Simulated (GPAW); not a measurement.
# Ballistic transport through CO in line between two C chains, cheap and dear, part 2 of 2

How well does CO in line between two C chains conduct at low bias, and how far do basis and functional move the answer?

GPAW 26.7.0; GPAW LCAO, PAW setups; Landauer transmission from Green's functions with principal layers (ASE), zero bias.

So far, transmission at the Fermi level (one spin): step 2 (double-zeta polarised basis, PBE, GPAW) 1.63; step 3 (basis szp(dzp), PBE, GPAW) 1.65; step 4 (basis sz(dzp), PBE, GPAW) 1.65; step 5 (LDA) 1.65. Also open channels of the lead at the Fermi level (one spin): 2 in steps 2, 3 and 5.

## 7. Comparison (continued)

Ladder, by row:

```
   step  code  T at the Fermi level (sum over the listed spins)  conductance (G0)  r.m.s. T(E) from the first  wall time (s)  peak memory (GiB)  threads
    dzp  GPAW                                             1.627             1.627                           0           55.4               0.82        1
    szp  GPAW                                             1.649             1.649                     0.01831          45.08               0.81        1
     sz  GPAW                                             1.651              1.65                     0.02278          30.66               0.77        1
dzp-LDA  GPAW                                             1.646             1.645                     0.01743          48.62               0.82        1
```

Table of transmission, zone mean, sum over the listed spins by energy, zero at the Fermi level:

```
energy (eV)   dzp   szp    sz  dzp-LDA
     -2.000  1.59  1.60  1.62     1.60
     -1.800  1.60  1.61  1.63     1.61
     -1.600  1.61  1.62  1.64     1.62
     -1.400  1.62  1.63  1.64     1.63
     -1.200  1.62  1.64  1.65     1.64
     -1.000  1.63  1.65  1.65     1.64
     -0.800  1.63  1.65  1.66     1.65
     -0.600  1.63  1.65  1.66     1.65
     -0.550  1.63  1.65  1.66     1.65
     -0.500  1.63  1.65  1.66     1.65
     -0.450  1.63  1.65  1.66     1.65
     -0.400  1.63  1.65  1.66     1.65
     -0.200  1.63  1.65  1.65     1.65
      0.000  1.63  1.65  1.65     1.65
      0.200  1.62  1.64  1.64     1.64
      0.400  1.61  1.64  1.64     1.63
      0.600  1.61  1.63  1.63     1.62
      0.800  1.60  1.62  1.62     1.61
      1.000  1.59  1.60  1.60     1.60
      1.200  1.57  1.59  1.59     1.59
      1.400  1.56  1.58  1.58     1.58
      1.600  1.55  1.57  1.57     1.57
      1.800  1.54  1.56  1.55     1.56
      2.000  1.53  1.54  1.54     1.55
```

## 8. Density threshold 0.01

The Hamiltonian is taken from the last density. The density threshold is one of the tests that end the cycle; the energy must settle too, so a loose value may not be the test that decides.

This step: GPAW LCAO, PAW setups; Landauer transmission from Green's functions with principal layers (ASE), zero bias (GPAW 26.7.0).

Input file run.py:

```python
import json
import numpy as np
from ase import Atoms
from ase.transport.calculators import TransportCalculator
from gpaw import GPAW, FermiDirac
from gpaw.lcao.tools import get_lcao_hamiltonian
from scipy.linalg import eigh

# The junction with lead layers at both ends, along the third cell vector
device = Atoms(
    ['C', 'C', 'C', 'C', 'C', 'C', 'C', 'O', 'C', 'C', 'C', 'C', 'C', 'C'],
    positions=[
        [4.50000, 4.50000, 0.64000],
        [4.50000, 4.50000, 1.92000],
        [4.50000, 4.50000, 3.20000],
        [4.50000, 4.50000, 4.48000],
        [4.50000, 4.50000, 5.76000],
        [4.50000, 4.50000, 7.04000],
        [4.50000, 4.50000, 8.32000],
        [4.50000, 4.50000, 9.48000],
        [4.50000, 4.50000, 10.64990],
        [4.50000, 4.50000, 11.92990],
        [4.50000, 4.50000, 13.20990],
        [4.50000, 4.50000, 14.48990],
        [4.50000, 4.50000, 15.76990],
        [4.50000, 4.50000, 17.04990]],
    cell=[[9.0, 0.0, 0.0], [0.0, 9.0, 0.0], [0.0, 0.0, 17.6899]],
    pbc=True)

# One principal layer of the lead: the first 4 atoms of the device
lead = Atoms(
    ['C', 'C', 'C', 'C'],
    positions=[
        [4.50000, 4.50000, 0.64000],
        [4.50000, 4.50000, 1.92000],
        [4.50000, 4.50000, 3.20000],
        [4.50000, 4.50000, 4.48000]],
    cell=[[9.0, 0.0, 0.0], [0.0, 9.0, 0.0], [0.0, 0.0, 5.12]],
    pbc=True)

settings = dict(mode='lcao', basis='dzp', xc='PBE', h=0.18,
                occupations=FermiDirac(0.1), maxiter=250,
                mixer=dict(beta=0.1, nmaxold=8, weight=100.0),
                convergence=dict(density=0.01))
energies = np.arange(-2, 2 + 1e-9, 0.05)
eta = 0.0001
n1, n2 = 1, 1
# k and -k transmit alike, so half of the mesh across the current serves
mesh = [(i, j) for i in range(n1) for j in range(n2) if (i, j) <= (-i % n1, -j % n2)]
weights = np.array([1 if (i, j) == (-i % n1, -j % n2) else 2 for i, j in mesh]) / (n1 * n2)

# [... helper functions left out ...]
fermi_lead = ground_state(lead, (1, 1, 22), 'lead.txt')
fermi_device = ground_state(device, (1, 1, 4), 'device.txt')
# [... loop over the mesh left out, but for ...]
        # Shift the lead onto the potential of the device's first layer
        shift = ((H[:, 0, 0] - H0[:, 0, 0]) / S0[0, 0]).real.mean()
# [...]
kT = 8.617333e-5 * 500
bias = [0.1, 0.2, 0.5, 1.0, 1.5, 2.0]
# [... integrals and printing left out ...]
```

On the command line:

```
> OMP_NUM_THREADS=1 OPENBLAS_NUM_THREADS=1 python run.py
```

Run time: 44 s. Hardware: 1 thread of Arm Neoverse N1, shared host; peak memory 0.82 GiB.

The run finished with changed settings (conv = 0.01); it serves as a test.

The two runs compared:

```
                                           quantity   this run  sound run  difference
                                   conductance (G₀)     1.6287     1.6269     0.00181
largest coupling past the next principal layer (eV)   1.004e-4   1.004e-4    -7.1e-11
   largest misfit of the first principal layer (eV)   0.041023   0.055971     -0.0149
                    shift that aligns the lead (eV)  -0.062831  -0.044517     -0.0183
         transmission at the Fermi level (one spin)     1.6289     1.6270     0.00182
```

## 9. Another change of settings

A last run, with other settings again.

run.py, as its differences from that of step 8:

```diff
@@ -41,5 +41,5 @@
 settings = dict(mode='lcao', basis='dzp', xc='PBE', h=0.18,
-                occupations=FermiDirac(0.1), maxiter=250,
+                occupations=FermiDirac(0.1), maxiter=3,
                 mixer=dict(beta=0.1, nmaxold=8, weight=100.0),
-                convergence=dict(density=0.01))
+                convergence=dict(density=0.0001))
 energies = np.arange(-2, 2 + 1e-9, 0.05)
```

Elapsed: 6.5 s, on 1 thread; peak memory 0.29 GiB.

The fault put into the input: too few SCF iterations (maxiter = 3).

## 10. Summary of results

```yaml
conductance: 1.63 G₀
transmission_at_the_fermi_level_mean_of_the_spins: 1.63
thermopower: about 0 (under 1.5 μV/K)
open_channels_of_the_lead_there: 2
```

In the dzp basis the junction conducts 1.63 G₀ at 500 K, with T = 1.63 a spin at the Fermi level; the sz basis reaches that conductance within 10 %. The scatterer reflects about 19 % of the incoming channels at the Fermi level. At the Fermi level two eigenchannels carry the current (0.81 and 0.81). Measured against the first run (dzp), the nearest curve is that of dzp-LDA (r.m.s. 0.017) and the farthest that of sz (0.023). Over the compared runs wall time goes from 31 s (sz) to 55 s (dzp), on a shared host. The geometry was built from estimated bond lengths and not relaxed, so the numbers describe this model structure. An evenly spaced straight chain is an idealisation: free chains tend to dimerise, zigzag or, where a band edge lies near the Fermi level, turn magnetic. The currents use the zero-bias T(E) throughout, which holds only while the bias is small against the distance to the nearest feature.

[Logs are printed without paths, hosts, clocks, repeated set-up lines and the standing remarks that a program may print on its own settings, such as how far it seeks lower states.]

[Hosts, paths, dates, database ids (printed as entryN), source tags and the programs' standing remarks are cut or masked in the printed files.]
